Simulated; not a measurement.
# TiO2 monolayer (2H): a soft mode frozen in

Aim: this structure of TiO2 monolayer (2H) is to be tested for unstable modes, and one is followed downhill.

Calculated with an electronic-structure code; DFT PBE, scalar-relativistic, plane waves, PAW.

Report form: the programs' logs are mostly left out.

## Step 1: Set-up

The cell holds 3 atoms: 1 Ti and 2 O. Its edges and angles: a = 2.882 Å, b = 2.882 Å, c = 28.700 Å, α = 90.0°, β = 90.0°, γ = 120.0°. Vacuum lies along c.

## Step 2: Phonons on a q mesh

The cell comes from relaxations at this level that are not shown. Stability and thermal properties need the whole zone. Linear response on a 6×6×1 q mesh gives force constants as far as a supercell of that size would, and the tensors from the zone-centre run are typed in so that the long-range dipole term is interpolated apart.

input.yaml

```yaml
crystal:
  lattice:
    - [2.8820051933, 0.0, 0.0]
    - [-1.4410025967, 2.4958897113, 0.0]
    - [0.0, 0.0, 28.7]
  atoms:
    - { symbol: Ti, position: [0.3333333333, 0.6666666667, 0.3484320557] }
    - { symbol: O, position: [0.6666666667, 0.3333333333, 0.3876845417] }
    - { symbol: O, position: [0.6666666667, 0.3333333333, 0.3091795698] }
  periodic: [true, true, false]
kpoints:
  mp_grid: { grid: [12, 12, 1] }
hamiltonian:
  xc: pbe
scf:
  occupations: { method: fixed }
output:
  eigenvalues: true
phonons:
  method: dfpt
  qmesh: [6, 6, 1]
  temperatures: { t_max: 1000, t_step: 50 }
  qpath:
    path:
      - [0.0, 0.0, 0.0]
      - [0.5, 0.0, 0.0]
      - [0.33333333, 0.33333333, 0.0]
      - [0.0, 0.0, 0.0]
    npoints: 10
  isolated: true
  non_analytic_term:
    high_frequency_dielectric_tensor: [[1.9722, 0.0, 0.0], [0.0, 1.9722, 0.0], [0.0, 0.0, 1.1176]]
    born_effective_charges:
      - { species: Ti, tensor: [[4.9124, 0.0, 0.0], [0.0, 4.9124, 0.0], [0.0, 0.0, 0.6271]] }
      - { species: O, tensor: [[-2.4562, 0.0, 0.0], [0.0, -2.4562, 0.0], [0.0, 0.0, -0.3136]] }
      - { species: O, tensor: [[-2.4562, 0.0, 0.0], [0.0, -2.4562, 0.0], [0.0, 0.0, -0.3136]] }
    source: "zone-centre run at this cell"
```

The run is started by

```bash
$ dft run input.yaml --threads 8 --pin off --max-ram 14336MiB --backend cpu --events-out ev --progress --plain --runs-dir out
```

Wall time 3.5 min (8 threads of Arm Neoverse V1, shared host); peak memory 1.5 GiB; 25 min of CPU time.

Numbers from this step:

```yaml
gap_on_the_k_mesh: 1.217 eV
sum_rule_residual_before_enforcement: 8.97e-5 eV/Å²
lowest_frequency_on_the_path: -300.6 cm⁻¹
point_group: -6m2
highest_frequency_on_the_path_or_at_a_solved_wavevector: 717.8 cm⁻¹
area_per_atom: 2.398 Å²
highest_optical_mode_at_the_zone_centre_no_lo_to_term: 717.8 cm⁻¹
lowest_optical_zone_centre_mode: -300.6 cm⁻¹
lowest_mode_on_the_q_mesh_acoustic_modes_at_gamma_apart: -300.6 cm⁻¹
```

Frequencies (cm⁻¹) solved at each irreducible wavevector; negative means imaginary. Frequencies by wavevector, by row:

```tsv
q in reciprocal lattice units	star	mode 1	mode 2	mode 3	mode 4	mode 5	mode 6	mode 7	mode 8	mode 9
0 0 0	1	-300.6	-300.6	0	0	0	404.5	404.5	602.9	717.8
0 0.1667 0	6	-246.8	-245	65.1	111.5	214.1	389.1	540.9	627.2	714.3
0 0.3333 0	6	-233.9	26.6	204.9	242.2	356.9	397.8	459.3	604.1	711.8
0 -0.5 0	3	-259.7	178.9	249.7	315.3	335.2	423.5	514.5	544.4	710
0.1667 0.1667 0	6	-233.2	-108.8	200.1	221.5	321.5	377.8	478.3	614.9	711.3
0.1667 0.3333 0	12	-271.7	185.9	299.9	310.4	354.6	427.4	457.5	562.8	707.1
0.3333 0.3333 0	2	-296.3	230.2	334.7	336.8	414.6	443.4	447	512	702.8
```

Interpolated from a 6×6×1 q mesh, with the LO-TO term (at Γ the limit along the path; where Γ stands inside the path, tables give the limit on arrival). The phonon branches at the labelled points (cm⁻¹):

```tsv
point	branch 1	branch 2	branch 3	branch 4	branch 5	branch 6	branch 7	branch 8	branch 9
Γ	-301	-301	0	0	0	404	404	603	718
halfway	-224	-171	151	161	311	374	497	626	713
M	-260	179	250	315	335	424	514	544	710
halfway	-279	204	311	324	356	420	497	532	706
K	-296	230	335	337	415	443	447	512	703
halfway	-233	-109	200	222	322	378	478	615	711
Γ	-301	-301	0	0	0	404	404	603	718
```

Symmetry leaves 7 wavevectors to solve. The lowest mode among them, the acoustic zeros apart, lies at Γ and is imaginary, 300.6i cm⁻¹, so the energy falls along it.

## Step 3: The mode frozen in, largest atomic shift 0 Å

The mode followed lies at Γ with frequency 300.6i cm⁻¹ and is 2-fold degenerate, the softest among the wavevectors solved. At small amplitude the distorted cell has space group no. 8 by a symmetry search on the positions. The undistorted cell that holds it gives the zero of energy on the same k mesh.

input.yaml, the sections that differ from step 2:

```yaml
scf:
  occupations: { method: gaussian, width: 0.02 }
output:
  forces: true
  stress: true
  eigenvalues: true
# crystal, kpoints, hamiltonian: as in step 2
# phonons: removed
```

Elapsed: 1.1 s, on 8 threads; peak memory 0.5 GiB; 7.4 s of CPU time.

Numbers from this step:

- energy from the undistorted cell: 0 meV/atom

## Step 4: The mode frozen in, largest atomic shift 0.22 Å

The atoms are moved along the unstable eigenvector, the largest shift by 0.22 Å, with the cell fixed.

input.yaml, the sections that differ from step 3:

```yaml
crystal:
  lattice:
    - [2.8820051933, 0.0, 0.0]
    - [-1.4410025967, 2.4958897113, 0.0]
    - [0.0, 0.0, 28.7]
  atoms:
    - { symbol: Ti, position: [0.3333333333, 0.6666666667, 0.3484320557] }
    - { symbol: O, position: [0.6225942065, 0.2451884129, 0.3876845417] }
    - { symbol: O, position: [0.7107391269, 0.4214782538, 0.3091795698] }
  periodic: [true, true, false]
# kpoints, hamiltonian, scf, output: as in step 3
```

It took 2.1 s on 8 threads; peak memory 0.56 GiB.

This step gave:

| Quantity | Value |
| --- | --- |
| gap on the k-mesh | 1.917 eV |
| energy from the undistorted cell | -42.26 meV/atom |

The energy, extrapolated to zero smearing, is -42.26 meV/atom against the undistorted cell.

## Step 5: Energy along the mode, all amplitudes (two of the runs are shown above)

An imaginary frequency means negative curvature, so the energy should fall and then rise again as anharmonic terms take over.

This step gave:

```yaml
depth_at_the_lowest_point_sampled: 42.26 meV/atom
largest_atomic_shift_at_that_point: 0.22 Å
```

The energy from the parent by largest atomic shift:

```tsv
largest atomic shift (Å)	energy from the parent (meV/atom)
0.000	0
0.040	-2.76
0.080	-10.2
0.140	-25.6
0.220	-42.3
0.320	-37.5
0.450	41.5
```

Displacement at unit largest shift by atom:

```tsv
atom	x (Å)	y (Å)	z (Å)	size
Ti1	0.00	0.00	0.00	0.00
O2	0.00	-1.00	0.00	1.00
O3	0.00	1.00	0.00	1.00
```

The lowest of the steps tried is at 0.22 Å, 42.3 meV/atom below the parent; the bottom of the well need not coincide with a step.

## Step 6: Relaxing from the distorted cell

Starting from the lowest point found, all atoms and the cell are let go, so that strain and other modes of the same symmetry can join in.

input.yaml: that of step 4 with these lines changed.

```diff
@@ -15,3 +15,3 @@
 scf:
-  occupations: { method: gaussian, width: 0.02 }
+  occupations: { method: fixed }
 output:
@@ -20 +20,10 @@
   eigenvalues: true
+  write_density: true
+  write_potential: true
+  elf: true
+  volumetric_format: npy
+relax:
+  adjacent_minimum: "off"
+  f_tol: 0.002
+  max_steps: 120
+  cell: { stress_2d_tol: 0.005 }
```

Wall time 61 s (8 threads); peak memory 0.68 GiB.

The steps of the relaxation:

```tsv
step	energy less that of the first step (eV)	largest force component (eV/Å)	volume (Å³)
1	0.0000	0.6445	206.44
2	-0.0346	0.6379	213.27
3	-0.0977	0.6359	216.26
4	-0.3223	1.0984	222.31
5	-0.6439	1.7085	229.18
6	-0.8557	1.5739	236.48
7	-1.0465	2.2992	229.12
8	-0.8186	1.7174	231.76
9	-1.1912	0.7400	223.91
10	-1.2180	0.0327	220.86
11	-1.2181	0.0034	221.21
12	-1.2181	0.0006	221.16
13*	-1.2345	0.0008	221.16
14	-1.2343	0.0003	221.99
15	-1.2343	0.0002	222.10
16*	-1.2349	0.0002	222.10
17	-1.2349	0.0000	222.12
18*	-1.2349	0.0000	222.12
```

Relaxation steps marked * repeat the geometry before them on a plane-wave basis chosen anew for their cell, so energy and pressure can jump there. Relaxation step 8 was tried and not accepted.

The run keeps the 2 symmetry operations that it works with, so distortions that break them were not tested.

```tsv
cell as run	before	after	change
a (Å)	2.882	2.989	+3.7 %
b (Å)	2.882	2.989	+3.7 %
```

The atoms that moved most (Å, along periodic axes as changes of fractional coordinates times the final cell, across vacuum about the mean position):

```tsv
atom	dx	dy	dz	length
O3	0.000	0.922	0.162	0.936
Ti1	0.000	-0.575	0.000	0.575
O2	0.000	-0.347	-0.162	0.383
```

Final coordinates:

```xyz
3
Lattice="2.9894 0.0000 0.0000 -1.4947 2.5889 0.0000 0.0000 0.0000 28.7000" Properties=species:S:1:pos:R:3
Ti    0.0000    1.1506   10.0000
O     1.4947    0.2877   10.9648
O     1.4947    2.0136    9.0352
```

This step gave:

```
gap on the k-mesh : 2.727 eV
area per atom     : 2.58 Å²
```

ELF in the ac plane at fractional y = 0.111, with atoms of O within 0.2 Å of it. It is the smooth field of the valence electrons, not physical close to the nuclei.

Values, 24 rows by 15 columns, each cell a mean:
```
0.00 0.00 0.00 0.00 0.00 0.00 0.00 0.00 0.00 0.00 0.00 0.00 0.00 0.00 0.00
0.00 0.00 0.00 0.00 0.00 0.00 0.00 0.00 0.00 0.00 0.00 0.00 0.00 0.00 0.00
0.00 0.00 0.00 0.00 0.00 0.00 0.00 0.00 0.00 0.00 0.00 0.00 0.00 0.00 0.00
0.00 0.00 0.00 0.00 0.00 0.00 0.00 0.00 0.00 0.00 0.00 0.00 0.00 0.00 0.00
0.00 0.00 0.00 0.00 0.00 0.00 0.00 0.00 0.00 0.00 0.00 0.00 0.00 0.00 0.00
0.00 0.00 0.00 0.00 0.00 0.00 0.00 0.00 0.00 0.00 0.00 0.00 0.00 0.00 0.00
0.00 0.00 0.00 0.00 0.00 0.00 0.00 0.00 0.00 0.00 0.00 0.00 0.00 0.00 0.00
0.00 0.00 0.00 0.00 0.00 0.00 0.00 0.00 0.00 0.00 0.00 0.00 0.00 0.00 0.00
0.00 0.00 0.00 0.00 0.00 0.00 0.00 0.00 0.00 0.00 0.00 0.00 0.00 0.00 0.00
0.00 0.00 0.00 0.00 0.00 0.00 0.00 0.00 0.00 0.00 0.00 0.00 0.00 0.00 0.00
0.00 0.00 0.00 0.00 0.00 0.00 0.00 0.00 0.00 0.00 0.00 0.00 0.00 0.00 0.00
0.00 0.00 0.00 0.00 0.00 0.00 0.00 0.00 0.00 0.00 0.00 0.00 0.00 0.00 0.00
0.00 0.00 0.00 0.00 0.00 0.00 0.00 0.01 0.01 0.01 0.01 0.00 0.00 0.00 0.00
0.01 0.01 0.01 0.05 0.12 0.21 0.27 0.31 0.33 0.33 0.30 0.25 0.18 0.10 0.03
0.07 0.04 0.10 0.35 0.63 0.77 0.80 0.73 0.62 0.65 0.76 0.80 0.74 0.56 0.25
0.17 0.19 0.16 0.14 0.17 0.29 0.42 0.49 0.52 0.51 0.48 0.39 0.25 0.14 0.13
0.57 0.59 0.56 0.49 0.35 0.18 0.07 0.04 0.03 0.03 0.05 0.12 0.25 0.40 0.51
0.17 0.18 0.16 0.12 0.07 0.03 0.01 0.00 0.00 0.00 0.01 0.02 0.05 0.09 0.14
0.00 0.00 0.00 0.00 0.00 0.00 0.00 0.00 0.00 0.00 0.00 0.00 0.00 0.00 0.00
0.00 0.00 0.00 0.00 0.00 0.00 0.00 0.00 0.00 0.00 0.00 0.00 0.00 0.00 0.00
0.00 0.00 0.00 0.00 0.00 0.00 0.00 0.00 0.00 0.00 0.00 0.00 0.00 0.00 0.00
0.00 0.00 0.00 0.00 0.00 0.00 0.00 0.00 0.00 0.00 0.00 0.00 0.00 0.00 0.00
0.00 0.00 0.00 0.00 0.00 0.00 0.00 0.00 0.00 0.00 0.00 0.00 0.00 0.00 0.00
0.00 0.00 0.00 0.00 0.00 0.00 0.00 0.00 0.00 0.00 0.00 0.00 0.00 0.00 0.00
```
Columns run along a (3.0 Å), rows up along c (28.7 Å). Atoms in or near the plane, at fractional coordinates: O at (0.56, 0.38).

Electrostatic potential energy in the ac plane at fractional y = 0.111, with atoms of O within 0.2 Å of it. With pseudopotentials it is smooth inside the atoms' cores, unlike the true potential.

Ten even steps from '_' (-15 eV) to '@' (0 eV), each cell a mean:
```
@@@@@@@@@@@@@@@@@@@@@@@@@@@@@@
@@@@@@@@@@@@@@@@@@@@@@@@@@@@@@
@@@@@@@@@@@@@@@@@@@@@@@@@@@@@@
@@@@@@@@@@@@@@@@@@@@@@@@@@@@@@
@@@@@@@@@@@@@@@@@@@@@@@@@@@@@@
@@@@@@@@@@@@@@@@@@@@@@@@@@@@@@
@@@@@@@@@@@@@@@@@@@@@@@@@@@@@@
@@@@@@@@@@@@@@@@@@@@@@@@@@@@@@
@@@@@@@@@@@@@@@@@@@@@@@@@@@@@@
@@@@@@@@@@@@@@@@@@@@@@@@@@@@@@
@@@@@@@@@@@@@@@@@@@@@@@@@@@@@@
@@@@@@@@@@@@@@@@@@@@@@@@@@@@@@
@@@@@@@@@@@@@@@@@@@@@@@@@@@@@@
@@@@@@@@@@@@@@@@@@@@@@@@@@@@@@
****######--::........::==####
________..----------------..__
++++++****####%%%%%%%%####**++
@@@@@@@@@@@@@@@@@@@@@@@@@@@@@@
@@@@@@@@@@@@@@@@@@@@@@@@@@@@@@
@@@@@@@@@@@@@@@@@@@@@@@@@@@@@@
@@@@@@@@@@@@@@@@@@@@@@@@@@@@@@
@@@@@@@@@@@@@@@@@@@@@@@@@@@@@@
@@@@@@@@@@@@@@@@@@@@@@@@@@@@@@
@@@@@@@@@@@@@@@@@@@@@@@@@@@@@@
```
Columns run along a (3.0 Å; values clipped at the 3rd and 97th percentile), rows up along c (28.7 Å). Atoms in or near the plane, at fractional coordinates: O at (0.56, 0.38).

Valence density in the ac plane at fractional y = 0.111, with atoms of O within 0.2 Å of it. It is the smooth field of the valence electrons, not physical close to the nuclei.

Values in e/Å³, 24 rows by 15 columns, each cell a mean:
```
0.0 0.0 0.0 0.0 0.0 0.0 0.0 0.0 0.0 0.0 0.0 0.0 0.0 0.0 0.0
0.0 0.0 0.0 0.0 0.0 0.0 0.0 0.0 0.0 0.0 0.0 0.0 0.0 0.0 0.0
0.0 0.0 0.0 0.0 0.0 0.0 0.0 0.0 0.0 0.0 0.0 0.0 0.0 0.0 0.0
0.0 0.0 0.0 0.0 0.0 0.0 0.0 0.0 0.0 0.0 0.0 0.0 0.0 0.0 0.0
0.0 0.0 0.0 0.0 0.0 0.0 0.0 0.0 0.0 0.0 0.0 0.0 0.0 0.0 0.0
0.0 0.0 0.0 0.0 0.0 0.0 0.0 0.0 0.0 0.0 0.0 0.0 0.0 0.0 0.0
0.0 0.0 0.0 0.0 0.0 0.0 0.0 0.0 0.0 0.0 0.0 0.0 0.0 0.0 0.0
0.0 0.0 0.0 0.0 0.0 0.0 0.0 0.0 0.0 0.0 0.0 0.0 0.0 0.0 0.0
0.0 0.0 0.0 0.0 0.0 0.0 0.0 0.0 0.0 0.0 0.0 0.0 0.0 0.0 0.0
0.0 0.0 0.0 0.0 0.0 0.0 0.0 0.0 0.0 0.0 0.0 0.0 0.0 0.0 0.0
0.0 0.0 0.0 0.0 0.0 0.0 0.0 0.0 0.0 0.0 0.0 0.0 0.0 0.0 0.0
0.0 0.0 0.0 0.0 0.0 0.0 0.0 0.0 0.0 0.0 0.0 0.0 0.0 0.0 0.0
0.0 0.0 0.0 0.0 0.0 0.0 0.0 0.0 0.0 0.0 0.0 0.0 0.0 0.0 0.0
0.0 0.0 0.0 0.0 0.0 0.0 0.0 0.1 0.1 0.1 0.1 0.0 0.0 0.0 0.0
0.1 0.1 0.1 0.2 0.4 0.9 2.0 3.6 4.5 4.3 3.1 1.6 0.7 0.3 0.2
0.6 0.6 0.5 0.4 0.4 0.4 0.7 1.0 1.3 1.2 0.9 0.6 0.4 0.4 0.4
0.5 0.5 0.5 0.3 0.2 0.1 0.1 0.1 0.1 0.1 0.1 0.1 0.2 0.3 0.4
0.0 0.0 0.0 0.0 0.0 0.0 0.0 0.0 0.0 0.0 0.0 0.0 0.0 0.0 0.0
0.0 0.0 0.0 0.0 0.0 0.0 0.0 0.0 0.0 0.0 0.0 0.0 0.0 0.0 0.0
0.0 0.0 0.0 0.0 0.0 0.0 0.0 0.0 0.0 0.0 0.0 0.0 0.0 0.0 0.0
0.0 0.0 0.0 0.0 0.0 0.0 0.0 0.0 0.0 0.0 0.0 0.0 0.0 0.0 0.0
0.0 0.0 0.0 0.0 0.0 0.0 0.0 0.0 0.0 0.0 0.0 0.0 0.0 0.0 0.0
0.0 0.0 0.0 0.0 0.0 0.0 0.0 0.0 0.0 0.0 0.0 0.0 0.0 0.0 0.0
0.0 0.0 0.0 0.0 0.0 0.0 0.0 0.0 0.0 0.0 0.0 0.0 0.0 0.0 0.0
```
Columns run along a (3.0 Å), rows up along c (28.7 Å). Atoms in or near the plane, at fractional coordinates: O at (0.56, 0.38).

The distorted start has space group Cm; the relaxation ends in P-3m1.

## Step 7: The new phase in its own primitive cell

The relaxed structure is symmetrised, reduced to its primitive cell and relaxed tightly, as its phonons need.

input.yaml

```yaml
crystal:
  lattice:
    - [2.9894024809, 0.0, 0.0]
    - [-1.4947012405, 2.5888971563, 0.0]
    - [0.0, 0.0, 28.7]
  atoms:
    - { symbol: Ti, position: [0.2222229717, 0.4444459433, 0.3484320584] }
    - { symbol: O, position: [0.555555148, 0.1111102961, 0.3820501117] }
    - { symbol: O, position: [0.888888547, 0.777777094, 0.3148139971] }
  periodic: [true, true, false]
kpoints:
  mp_grid: { grid: [9, 9, 1] }
hamiltonian:
  xc: pbe
scf:
  occupations: { method: fixed }
output:
  forces: true
  stress: true
  eigenvalues: true
relax:
  adjacent_minimum: "off"
  f_tol: 0.001
  max_steps: 60
  cell: { stress_2d_tol: 0.002 }
```

Elapsed: 1.6 s, on 8 threads; peak memory 0.56 GiB; 9.7 s of CPU time.

Little changed from the start: no atom moved by 0.005 Å and no cell edge by 0.1 %.

This step gave:

```yaml
gap_on_the_k_mesh: 2.753 eV
direct_gap_on_mesh: 2.891 eV
```

The largest force component left is 0.089 meV/Å, within the tolerances set.

## Step 8: Modes of the new phase, k-mesh 9×9×1

A relaxed structure may still be a saddle point, so its zone-centre modes are computed. The response to a homogeneous field gives the Born charges and the dielectric tensor, and its change with displacement the Raman tensors.

input.yaml

```yaml
crystal:
  lattice:
    - [2.9894017105, 0.0, 0.0]
    - [-1.4947008553, 2.5888978234, 0.0]
    - [0.0, 0.0, 28.7]
  atoms:
    - { symbol: Ti, position: [0.2222222222, 0.4444444445, 0.3484320557] }
    - { symbol: O, position: [0.5555555556, 0.1111111111, 0.382050113] }
    - { symbol: O, position: [0.8888888889, 0.7777777778, 0.3148139984] }
  periodic: [true, true, false]
kpoints:
  mp_grid: { grid: [9, 9, 1] }
hamiltonian:
  xc: pbe
scf:
  occupations: { method: fixed }
output:
  eigenvalues: true
phonons:
  method: dfpt
  dielectric: true
  raman: true
```

Run time: 3.1 min. Hardware: 8 threads; peak memory 2.9 GiB.

This step gave:

```yaml
sum_rule_residual_before_enforcement: 3.70e-4 eV/Å²
miss_of_the_charge_sum_rule: 0.001603 e
estimated_error_of_the_dielectric_tensor: 0.004570
estimated_error_of_the_born_charges: 0.02494 e
point_group: -3m
highest_optical_mode_at_the_zone_centre_no_lo_to_term: 617.4 cm⁻¹
lowest_optical_zone_centre_mode: 113.0 cm⁻¹
largest_born_charge_third_of_the_trace: 4.921 e
```

Without the LO-TO term. Patterns of degenerate modes are one choice out of their space. The modes at Γ (shares of kinetic energy by element, %):

```tsv
mode	frequency (cm⁻¹)	symmetry	Ti %	O %
1	0.0	acoustic	60	40
2	0.0	acoustic	60	40
3	0.0	acoustic	60	40
4	113.0	Eu	40	60
5	113.0	Eu	40	60
6	480.2	Eg	0	100
7	480.2	Eg	0	100
8	577.0	A1g	0	100
9	617.4	A2u	40	60
```

Displacements in mode 4 (113.0 cm⁻¹), the largest set to 1:
```
Ti1  0.03  0.67  0.00
O2  -0.05 -1.00  0.00
O3  -0.05 -1.00  0.00
```

Displacements in mode 9 (617.4 cm⁻¹), the largest set to 1:
```
Ti1  0.00  0.00  0.67
O2   0.00  0.00 -1.00
O3   0.00  0.00 -1.00
```

High-frequency dielectric tensor, averaged over the cell of height 28.7 Å or as lengthened by the program, vacuum included. Tensor:

```tsv
	x	y	z
x	1.992	0	0
y	0	1.992	0
z	0	0	1.105
```

Born charge (rows field, columns displacement) (e), principal values of the symmetric part by kind of site:

```tsv
atom	atoms with these values	low	middle	high	mean
Ti1	1	0.70	7.03	7.03	4.92
O2	2	-3.52	-3.52	-0.35	-2.46
```

In full for Ti1:

```
7.03 0.00 0.00
0.00 7.03 0.00
0.00 0.00 0.70
```

Transverse modes. Lines of the infrared spectrum (strongest = 100):

```tsv
position (cm⁻¹)	label	relative intensity
113	Eu	100
480	Eg	0.0
577	A1g	0.0
617	A2u	0.5
```

Activity x (w_L - w)^4 (n + 1)/w, 532 nm, 300 K. Lines of the Raman spectrum (strongest = 100):

```tsv
position (cm⁻¹)	label	relative intensity
113	Eu	0.0
480	Eg	100
577	A1g	33
617	A2u	0.0
```

Before it was imposed, the acoustic sum rule was missed by 3.7e-4 eV/Å² and the charge sum rule by 0.0016 e. Small misses are needed for a sound result but don't prove that mesh and cutoff are converged. The lowest optical mode is real, 113 cm⁻¹.

## Step 9: Outcome

```
unstable mode of the parent                                                      : q = (0, 0, 0), 301i cm⁻¹
depth at the lowest point sampled                                                : 42.3 meV/atom
largest atomic shift at that point                                               : 0.22 Å
space group reached (within 0.01 Å)                                              : P-3m1
energy gained over the parent (first relaxation, on the mesh of the frozen mode) : 454 meV/atom
area per atom, phase reached                                                     : 2.58 Å²
gap on the k-mesh, phase reached                                                 : 2.75 eV
lowest optical zone-centre mode, phase reached                                   : 113 cm⁻¹
highest optical mode at the zone centre (no LO-TO term), phase reached           : 617 cm⁻¹
```

What this shows: Along this mode the structure falls into P-3m1, 454 meV/atom below the parent. At the parent's cell the well is 42.26 meV/atom deep on the steps tried, with its lowest point at a shift of 0.22 Å. Relaxing atoms and cell changes the gain by +411.63 meV/atom against the lowest step (energies at zero smearing). Most of the total comes from this relaxation. The new phase has no imaginary mode at the zone centre of its cell; other wavevectors were not checked. Of the 4 patterns followed to their end from this parent, this one reaches the lowest energy. Each path keeps the symmetry of its pattern, so a lower phase may lie along a pattern not tried. In a sheet or slab the interpolated bending branch near Γ is rough, since the rotational sum rule isn't imposed. Dielectric tensors refer to the cell with its vacuum. The starting cell was built on a prototype and not taken from a measurement.

[Logs are printed without paths, hosts, clocks, repeated set-up lines and the standing remarks that a program may print on its own settings, such as how far it seeks lower states.]

[Hosts, paths, dates, database ids (printed as entryN), source tags and the programs' standing remarks are cut or masked in the printed files.]
